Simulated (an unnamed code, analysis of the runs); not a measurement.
# Scatterers in a linear Na chain, part 3 of 5

Which defect blocks the current most, and in which spin?

unnamed code; DFT LDA, plane waves, PAW; relaxation of a chain's period (the session's first sound run).

So far, absolute moment (μB): step 4 (relaxation of the scattering region, 13 atoms, spin …) 1.42.

### Step 5. The open system, 13 atoms, spin collinear, start atoms

This step: DFT LDA, plane waves, PAW; transmission of a junction in a chain (unnamed code).

The cell is now read as a scatterer between two semi-infinite leads, named by two sites one period apart. The scattering states in its self-consistent potential are matched to the leads' states at each energy. One point across is taken, as for a wire in vacuum.

Contents of input.yaml:

```yaml
crystal:
  lattice:
    - [7.5, 0.0, 0.0]
    - [0.0, 7.5, 0.0]
    - [0.0, 0.0, 39.1168366563]
  atoms:
    - { symbol: Na, position: [0.5, 0.5, 0.0] }
    - { symbol: Na, position: [0.5, 0.5, 0.083333333] }
    - { symbol: Na, position: [0.5, 0.5, 0.166666667] }
    - { symbol: Na, position: [0.5, 0.5, 0.25] }
    - { symbol: Na, position: [0.5, 0.5430852134, 0.3427112816] }
    - { symbol: Na, position: [0.5, 0.525664884, 0.4476434355] }
    - { symbol: Na, position: [0.5, 0.1325518928, 0.5] }
    - { symbol: Na, position: [0.5, 0.525664884, 0.5523565645] }
    - { symbol: Na, position: [0.5, 0.5430852134, 0.6572887184] }
    - { symbol: Na, position: [0.5, 0.5, 0.75] }
    - { symbol: Na, position: [0.5, 0.5, 0.833333333] }
    - { symbol: Na, position: [0.5, 0.5, 0.916666667] }
    - { symbol: "N", position: [0.5, 0.4230178656, 0.5], spin: 0.81 }
magnetization:
  spin_polarized: true
kpoints:
  mp_grid: { grid: [1, 1, 4] }
scf:
  occupations: { method: fermi_dirac, width: 0.05 }
hamiltonian:
  xc: lda
output:
  transmission:
    e_range: [-2, 2]
    de: 0.035
    kmesh: [1, 1]
    reduced_basis: true
    leads: [[11, 0]]
  dos: { projected: true, e_range: [-4, 3] }
  write_potential: true
  write_density: true
  volumetric_format: npy
  elf: true
```

Run with:

```
$ dft run input.yaml --threads 4 --pin off --max-ram 8192MiB --backend cpu --events-out ev --progress --plain --runs-dir out
```

Numbers of over 12 decimals in the logs are rounded to 6 here.

The program printed:

```text
[...]
Crystal: 13 atoms, lattice volume = 2200.322 Å³
Basis set: ecut = 420 eV, 43115 PW (Γ)
Bands: 70, of which v1, the nominal top of the filled ones, is band 57 counted from 1 (56 counted from 0)
Symmetry: 4 space group operations
[...]
k-points: 3 of 4
[...]
Starting moments: Σ|m| = 0.81 μB on 1 of 13 sites
[...]
SCF iter   1: F=—  HF=-17974.193609 eV  |F-HF|=—  |Δ(HF+E_count)|=         —  Δρ=1.81e-2 (↑1.08e-2 ↓1.81e-2)  dr2=5.22e1  dr2_m=2.77e-1  M=0.048 μB ∫|m|=0.184 μB  β_m=0.30  ethr=3.10e-3  ⟨swp⟩=10.8  Hψ=1952  notcnv=0
[...]
SCF iter  20: F=-17963.752310 eV  HF=-17963.752310 eV  |F-HF|=3.14e-9  |Δ(HF+E_count)|=   6.04e-8  Δρ=3.74e-7 (↑3.14e-7 ↓3.74e-7)  dr2=1.58e-8  dr2_m=7.37e-10  M=1.057 μB ∫|m|=1.415 μB  ethr=8.85e-11  ⟨swp⟩=24.2  Hψ=2269  notcnv=0
SCF 1 converged in 20 iterations: F = -17963.752310 eV  dr2 = 1.58e-8
[...]
transmission: 100 of 600 steps passed
transmission: 150 of 600 steps passed
[...]
transmission: 600 of 600 steps passed
SCF converged after 20 iterations
Magnetization: 1.0568 μB (57.0284 up, 55.9716 down)
Absolute magnetization: 1.4167 μB (∫|ρ↑−ρ↓|, with the PAW one-centre terms)
[...]
Per-site moments (μB) at R_I (Å): [(0.00309573, 1.344641), (-0.00353167, 1.344641), (0.00363855, 1.344641), (-0.00444893, 1.344641), (0.011913, 1.501888), (-0.00133956, 0.902524), (-0.00318879, 0.898629), (-0.00133956, 0.902524), (0.011913, 1.501888), (-0.00444893, 1.344641), (0.00363855, 1.344641), (-0.00353167, 1.344641), (0.812726, 0.898629)]
Free energy (F): -17963.752310 eV
[...]
Internal energy: -17963.682747 eV  (E = F + TS)
E sigma→0 (E₀):  -17963.717528 eV
Entropy (-TS):   -0.069563 eV (-5.351 meV/atom)
Fermi energy:    -2.252756 eV
[...]
--- Band table (eV; the first three rows and the last of 6) ---
  k-point 0 ↑: bands = [... 53 lower, -2.9703, -2.7992, -2.5593, -2.4380, -2.0237, -1.9659, -1.3778, -1.2960, ... 9 higher]
  k-point 1 ↑: bands = [... 53 lower, -2.9731, -2.7890, -2.5939, -2.3849, -2.1304, -1.8450, -1.5181, -1.1481, ... 9 higher]
  k-point 2 ↑: bands = [... 53 lower, -2.9758, -2.7774, -2.6210, -2.3199, -2.2126, -1.7100, -1.6624, -0.9859, ... 9 higher]
  k-point 2 ↓: bands = [... 53 lower, -2.6794, -2.6168, -2.2627, -2.2222, -2.0726, -1.7076, -1.6192, -0.9896, ... 9 higher]
--- Transmission ---
  basis      : 497 plane waves across, 50 finite elements along
  points     : 1, standing for a mesh of 1 x 1
  unconverged: the k-mesh may be too coarse, since an axis without vacuum has one point: set a kmesh with more there, and mesh_tolerance
[...]
crystal 0  : Na1, at the sites [11, 0], period 3.2597 Å, over 22.82 Å; its Hamiltonian steps by up to 46.4 meV: too much for a lead, lay more layers or, if its atoms are ordered, name the step of that order
[...]
filled         : 4.4 meV under the level at which it is neutral
    channels       : 1.000000e0 up, 1.000000e0 down
[...]
junction   : crystal 0 to crystal 0, 1.63 to 37.49 Å
    transmission   : 6.273380e-1 up, 9.314502e-1 down
    error estimate : 1.166829e-4 up, 1.749299e-4 down from the reduction of the transverse basis, at the most 3.586512e-3 at -0.775000 eV
    conductance    : 1.0758e14 S/m² at 300 K (1.0762e14 on every other energy)
    error estimate : 0.0 % from the energy spacing and 0.0 % from band edges of the leads and from resonances (wavevectors taken as independent; lower de), 0.0 % from the reduction of the transverse basis, 5.6 % from the steps of its leads' Hamiltonians or their offsets (lay more layers), 0.3 % from the distance to neutral
    resistance     : 9.7121e-4 Ω µm² beyond half of each lead's own
```

It took 78 s on 4 threads of Arm Neoverse V1, shared host; peak memory 2.9 GiB.

Numbers from this step:

| Property | Result |
| --- | --- |
| energy at zero smearing | -17963.7175 eV |
| total moment | 1.057 μB |
| absolute moment | 1.417 μB |
| transmission at the energy nearest the Fermi level, spin up | 0.6273 |
| transmission at the energy nearest the Fermi level, spin down | 0.9315 |
| channels at the energy nearest the Fermi level, spin up | 1 |
| channels at the energy nearest the Fermi level, spin down | 1 |
| step of the lead's Hamiltonian | 46.4 meV |
| conductance of the junction | 0.7810 G₀ |

Transmission against energy, zero at the Fermi level:

| energy (eV) | spin up | spin down |
| --- | --- | --- |
| -2.000 | 0 | 0 |
| -1.790 | 0 | 0 |
| -1.615 | 0 | 0 |
| -1.405 | 0 | 0 |
| -1.195 | 0 | 0 |
| -0.985 | 0 | 0 |
| -0.810 | 6.1e-4 | 0.0954 |
| -0.775 | 0.00112 | 0.868 |
| -0.600 | 0.0135 | 0.0961 |
| -0.390 | 0.146 | 0.312 |
| -0.215 | 0.422 | 0.707 |
| -0.005 | 0.627 | 0.931 |
| 0.205 | 0.839 | 0.983 |
| 0.310 | 0.952 | 1.000 |
| 0.415 | 1.000 | 0.972 |
| 0.590 | 0.936 | 0.831 |
| 0.800 | 0.873 | 0.730 |
| 1.010 | 0.905 | 0.765 |
| 1.185 | 0.940 | 0.824 |
| 1.395 | 0.935 | 0.836 |
| 1.605 | 0.818 | 0.709 |
| 1.815 | 0.538 | 0.439 |

Open channels of the lead against energy, zero at the Fermi level:

| energy (eV) | spin up | spin down |
| --- | --- | --- |
| -2.00 | 0 | 0 |
| -1.90 | 0 | 0 |
| -1.79 | 0 | 0 |
| -1.69 | 0 | 0 |
| -1.58 | 0 | 0 |
| -1.48 | 0 | 0 |
| -1.37 | 0 | 0 |
| -1.23 | 0 | 0 |
| -1.12 | 0 | 0 |
| -1.02 | 0 | 0 |
| -0.92 | 0 | 0 |
| -0.81 | 1 | 1 |
| -0.70 | 1 | 1 |
| -0.60 | 1 | 1 |
| -0.49 | 1 | 1 |
| -0.39 | 1 | 1 |
| -0.28 | 1 | 1 |
| -0.18 | 1 | 1 |
| -0.07 | 1 | 1 |
| -0.01 | 1 | 1 |
| 0.07 | 1 | 1 |
| 0.17 | 1 | 1 |
| 0.28 | 1 | 1 |
| 0.38 | 1 | 1 |
| 0.48 | 1 | 1 |
| 0.59 | 1 | 1 |
| 0.69 | 1 | 1 |
| 0.80 | 1 | 1 |
| 0.91 | 1 | 1 |
| 1.01 | 1 | 1 |
| 1.11 | 1 | 1 |
| 1.22 | 1 | 1 |
| 1.36 | 1 | 1 |
| 1.47 | 1 | 1 |
| 1.57 | 1 | 1 |
| 1.68 | 1 | 1 |
| 1.78 | 1 | 1 |
| 1.89 | 1 | 1 |
| 1.99 | 1 | 1 |

Projected DOS an atom over height of the atomic layer and energy from the Fermi level. Layers: Na Na Na Na Na Na NaN Na Na Na Na Na (hydrogen named only where alone); broadened by a Gaussian of 0.15 eV, since few k-points sample the long cell.

Values in states/eV, 22 rows by 12 columns, each cell a mean:
```
0.37 0.36 0.31 0.22 0.17 0.40 0.35 0.40 0.17 0.22 0.31 0.36
0.23 0.34 0.49 0.38 0.19 0.39 0.35 0.39 0.19 0.38 0.49 0.34
0.48 0.32 0.35 0.51 0.33 0.33 0.36 0.33 0.33 0.51 0.35 0.32
0.54 0.37 0.36 0.53 0.47 0.37 0.46 0.37 0.47 0.53 0.36 0.37
0.39 0.52 0.44 0.48 0.57 0.48 1.06 0.48 0.57 0.48 0.44 0.52
0.44 0.60 0.47 0.59 0.71 0.58 1.44 0.58 0.71 0.59 0.47 0.60
0.65 0.55 0.70 0.49 1.29 0.56 0.77 0.56 1.29 0.49 0.70 0.55
0.77 0.81 0.63 0.95 1.56 0.41 1.34 0.41 1.56 0.95 0.63 0.81
1.15 1.09 1.26 1.47 0.98 0.39 1.14 0.39 0.98 1.47 1.26 1.09
1.13 1.20 1.21 0.82 0.36 0.33 1.14 0.33 0.36 0.82 1.21 1.20
0.25 0.24 0.19 0.10 0.04 0.11 1.36 0.11 0.04 0.10 0.19 0.24
0.01 0.01 0.00 0.00 0.01 0.20 1.53 0.20 0.01 0.00 0.00 0.01
0.00 0.00 0.00 0.00 0.01 0.10 1.64 0.10 0.01 0.00 0.00 0.00
0.00 0.00 0.00 0.00 0.00 0.01 0.40 0.01 0.00 0.00 0.00 0.00
0.00 0.00 0.00 0.00 0.00 0.00 0.01 0.00 0.00 0.00 0.00 0.00
0.00 0.00 0.00 0.00 0.00 0.00 0.00 0.00 0.00 0.00 0.00 0.00
0.00 0.00 0.00 0.00 0.00 0.00 0.00 0.00 0.00 0.00 0.00 0.00
0.00 0.00 0.00 0.00 0.00 0.00 0.00 0.00 0.00 0.00 0.00 0.00
0.00 0.00 0.00 0.00 0.00 0.00 0.00 0.00 0.00 0.00 0.00 0.00
0.00 0.00 0.00 0.00 0.00 0.00 0.00 0.00 0.00 0.00 0.00 0.00
0.00 0.00 0.00 0.00 0.00 0.00 0.00 0.00 0.00 0.00 0.00 0.00
0.00 0.00 0.00 0.00 0.00 0.00 0.00 0.00 0.00 0.00 0.00 0.00
```
Columns: height of the atomic layer (Å) from 0 to 35.9 (not evenly spaced); rows upwards: energy from the Fermi level (eV) from -3.98 to 1.47.

Spin density in the cb plane at fractional x = 0.500, with atoms of Na and N within 0.2 Å of it.

Ten even steps from '0' (0.00 e/Å³) to '9' (0.42 e/Å³), each cell a mean:
```
00000000000000000000000000000000000000000000
00000000000000000000000000000000000000000000
00000000000000000000000000000000000000000000
00000000000000000000000000000000000000000000
00000000000000000000000000000000000000000000
00000000000000000000000000000000000000000000
00000000000000000000000000000000000000000000
00000000000000000000000000000000000000000000
00000000000000000000000000000000000000000000
00000000000000000000001000000000000000000000
00000000000000000000135410000000000000000000
00000000000000000000159610000000000000000000
00000000000000000000023200000000000000000000
00000000000000000000000000000000000000000000
00000000000000000000000000000000000000000000
00000000000000000000000000000000000000000000
00000000000000000000000000000000000000000000
00000000000000000000000000000000000000000000
00000000000000000000000000000000000000000000
00000000000000000000000000000000000000000000
```
Columns run along c (16.0 Å, from fractional 0.30 to 0.70 of the cell), rows up along b (7.5 Å). Atoms in or near the plane, at fractional coordinates: Na at (0.34, 0.54), Na at (0.45, 0.53), Na at (0.50, 0.13), Na at (0.55, 0.53), Na at (0.66, 0.54), N at (0.50, 0.42).

Electrostatic potential energy in the cb plane at fractional x = 0.500, with atoms of Na and N within 0.2 Å of it. With pseudopotentials it is smooth inside the atoms' cores, unlike the true potential.

Ten even steps from '0' (-52 eV) to '9' (1 eV), each cell a mean:
```
99999999999999999999999999999999999999999999
99999999999999999999999999999999999999999999
99999999999999999999999999999999999999999999
99999999999999999999999999999999999999999999
99999999999999999999999999999999999999999999
99999999999999999999999999999999999999999999
99998788999999988899999999988899999998878999
99986237899999875579999999855789999987425899
99972005899999840049999999500389999985001799
99972005899999830038987899400279999986002799
99987457999999862279820289732689999998546899
99998889999999988899810079988899999999888999
99999999999999999999952599999999999999999999
99999999999999999999998999999999999999999999
99999999999999999999999999999999999999999999
99999999999999999999864689999999999999999999
99999999999999999999710169999999999999999999
99999999999999999998610068999999999999999999
99999999999999999999852479999999999999999999
99999999999999999999888889999999999999999999
```
Columns run along c (16.0 Å, from fractional 0.30 to 0.70 of the cell; values clipped at the 3rd and 97th percentile), rows up along b (7.5 Å). Atoms in or near the plane, at fractional coordinates: Na at (0.34, 0.54), Na at (0.45, 0.53), Na at (0.50, 0.13), Na at (0.55, 0.53), Na at (0.66, 0.54), N at (0.50, 0.42).

ELF in the cb plane at fractional x = 0.500, with atoms of Na and N within 0.2 Å of it. It is the smooth field of the valence electrons, not physical close to the nuclei.

Values, 11 rows by 16 columns, each cell a mean:
```
0.70 0.86 0.89 0.82 0.66 0.43 0.15 0.02 0.01 0.07 0.32 0.58 0.76 0.87 0.88 0.78
0.86 0.91 0.91 0.92 0.86 0.66 0.22 0.03 0.02 0.10 0.49 0.81 0.90 0.93 0.90 0.89
0.91 0.48 0.38 0.87 0.89 0.40 0.12 0.09 0.08 0.10 0.23 0.75 0.94 0.57 0.33 0.80
0.75 0.13 0.15 0.53 0.71 0.08 0.09 0.25 0.38 0.08 0.10 0.38 0.83 0.13 0.18 0.41
0.54 0.37 0.44 0.33 0.50 0.33 0.44 0.44 0.70 0.29 0.49 0.20 0.65 0.30 0.48 0.26
0.54 0.33 0.43 0.35 0.47 0.35 0.40 0.62 0.79 0.35 0.48 0.18 0.66 0.26 0.48 0.29
0.81 0.13 0.09 0.60 0.59 0.09 0.18 0.74 0.66 0.37 0.14 0.26 0.84 0.16 0.10 0.54
0.93 0.69 0.58 0.88 0.64 0.20 0.37 0.64 0.64 0.53 0.19 0.43 0.86 0.71 0.55 0.90
0.87 0.91 0.91 0.82 0.53 0.36 0.32 0.20 0.31 0.20 0.38 0.42 0.72 0.90 0.91 0.89
0.70 0.82 0.84 0.70 0.45 0.36 0.15 0.37 0.45 0.09 0.33 0.38 0.60 0.81 0.85 0.75
0.60 0.77 0.81 0.69 0.48 0.33 0.12 0.19 0.34 0.05 0.28 0.41 0.61 0.79 0.81 0.68
```
Columns run along c (16.0 Å, from fractional 0.30 to 0.70 of the cell), rows up along b (7.5 Å). Atoms in or near the plane, at fractional coordinates: Na at (0.34, 0.54), Na at (0.45, 0.53), Na at (0.50, 0.13), Na at (0.55, 0.53), Na at (0.66, 0.54), N at (0.50, 0.42).

By hand: the program gives 1.0758 × 10^14 S/m² over the cell's cross-section of 56.25 Å² = 5.625 × 10^-19 m², so one cell conducts 6.051 × 10^-5 S. Divided by G0 = 2e²/h = 7.748 × 10^-5 S this is 0.781 G0, a resistance of 16.5 kΩ.

The conductance is 0.781 G₀, with 1 spin-up and 1 spin-down channels open in the lead. The lead's Hamiltonian steps by 46.4 meV, which the program calls too much for a lead. The largest term of the program's error estimate is 6 %.

### Step 6. Conductance and thermopower from T(E), 13 atoms

This step: Landauer integrals over the computed T(E), interpolated linearly between its energies (analysis of the runs above).

Conductance and thermopower are moments of T(E) over the thermal window; sliding the window along E stands for a gate that leaves T(E) rigid.

Numbers from this step:

```
conductance at 300 K, interpolated from T(E) : 0.7809 G₀
thermopower at 300 K                         : -5.898 μV/K
Lorenz number over L0                        : 0.9917
spin polarisation of the transmission        : -19.28 %
```

T(E) held rigid; rough near sharp steps of T(E). Table of conductance at 300 K by shift of the leads' level:

| shift of the leads' level (eV) | conductance at 300 K (G₀) |
| --- | --- |
| -0.90 | 0.00873 |
| -0.80 | 0.142 |
| -0.70 | 0.0823 |
| -0.65 | 0.0553 |
| -0.55 | 0.0816 |
| -0.45 | 0.132 |
| -0.35 | 0.298 |
| -0.30 | 0.400 |
| -0.20 | 0.582 |
| -0.10 | 0.707 |
| 0.00 | 0.781 |
| 0.05 | 0.811 |
| 0.15 | 0.873 |
| 0.25 | 0.940 |
| 0.35 | 0.981 |
| 0.40 | 0.982 |
| 0.50 | 0.942 |
| 0.60 | 0.879 |
| 0.70 | 0.827 |
| 0.75 | 0.812 |
| 0.85 | 0.804 |
| 0.95 | 0.820 |
| 1.05 | 0.847 |
| 1.10 | 0.861 |
| 1.20 | 0.883 |
| 1.30 | 0.892 |
| 1.40 | 0.881 |
| 1.45 | 0.865 |
| 1.55 | 0.807 |
| 1.65 | 0.711 |

T(E) held rigid; rough near sharp steps of T(E). Thermopower at 300 K against shift of the leads' level:

shift of the leads' level (eV), thermopower at 300 K (μV/K) and a bar from the least value:
```
    -0.90       -341 
    -0.80        -73 ######################
    -0.65         24 ##############################
    -0.55        -44 ########################
    -0.40        -67 #######################
    -0.30        -36 #########################
    -0.15        -14 ###########################
    -0.05         -7 ###########################
     0.05         -5 ############################
     0.20         -5 ############################
     0.30         -3 ############################
     0.45          3 ############################
     0.55          5 ############################
     0.70          3 ############################
     0.80          1 ############################
     0.90         -1 ############################
     1.05         -2 ############################
     1.15         -2 ############################
     1.30          0 ############################
     1.40          2 ############################
     1.55          7 #############################
     1.65         12 #############################
```

The two levels move by half the bias each and T(E) is held rigid. The current from the zero-bias T(E) by bias:

| bias (V) | current from the zero-bias T(E) (μA) |
| --- | --- |
| 0.000 | 0 |
| 0.100 | 6.05 |
| 0.200 | 12.1 |
| 0.300 | 18.0 |
| 0.400 | 23.9 |
| 0.500 | 29.5 |
| 0.600 | 35.0 |
| 0.700 | 40.1 |
| 0.800 | 44.9 |
| 0.900 | 49.2 |
| 1.000 | 53.4 |
| 1.100 | 57.4 |
| 1.200 | 61.1 |
| 1.300 | 64.7 |
| 1.400 | 68.2 |
| 1.500 | 71.8 |
| 1.600 | 75.6 |
| 1.700 | 79.0 |
| 1.800 | 82.2 |
| 1.900 | 85.4 |
| 2.000 | 88.6 |

By hand, Mott's formula: S = −(π²k²T/3e) d ln T/dE, and π²k²T/3e = 7.33 μV/K × eV at 300 K. The computed T is 1.47 at -0.075 eV and 1.64 at +0.065 eV (both spins added), so d ln T/dE ≈ 0.783 per eV and S ≈ -5.74 μV/K, against -5.90 from the integrals.

The thermopower is -5.90 μV/K. The Lorenz ratio is 0.99, where the Wiedemann-Franz law gives 1. Moving the level by up to 0.1 eV either way gives -9.9 to -5.4 μV/K.

[end of part 3 of 5]

[Logs are printed without paths, hosts, clocks, repeated set-up lines and the standing remarks that a program may print on its own settings, such as how far it seeks lower states.]

[Hosts, paths, dates, database ids (printed as entryN), source tags and the programs' standing remarks are cut or masked in the printed files.]
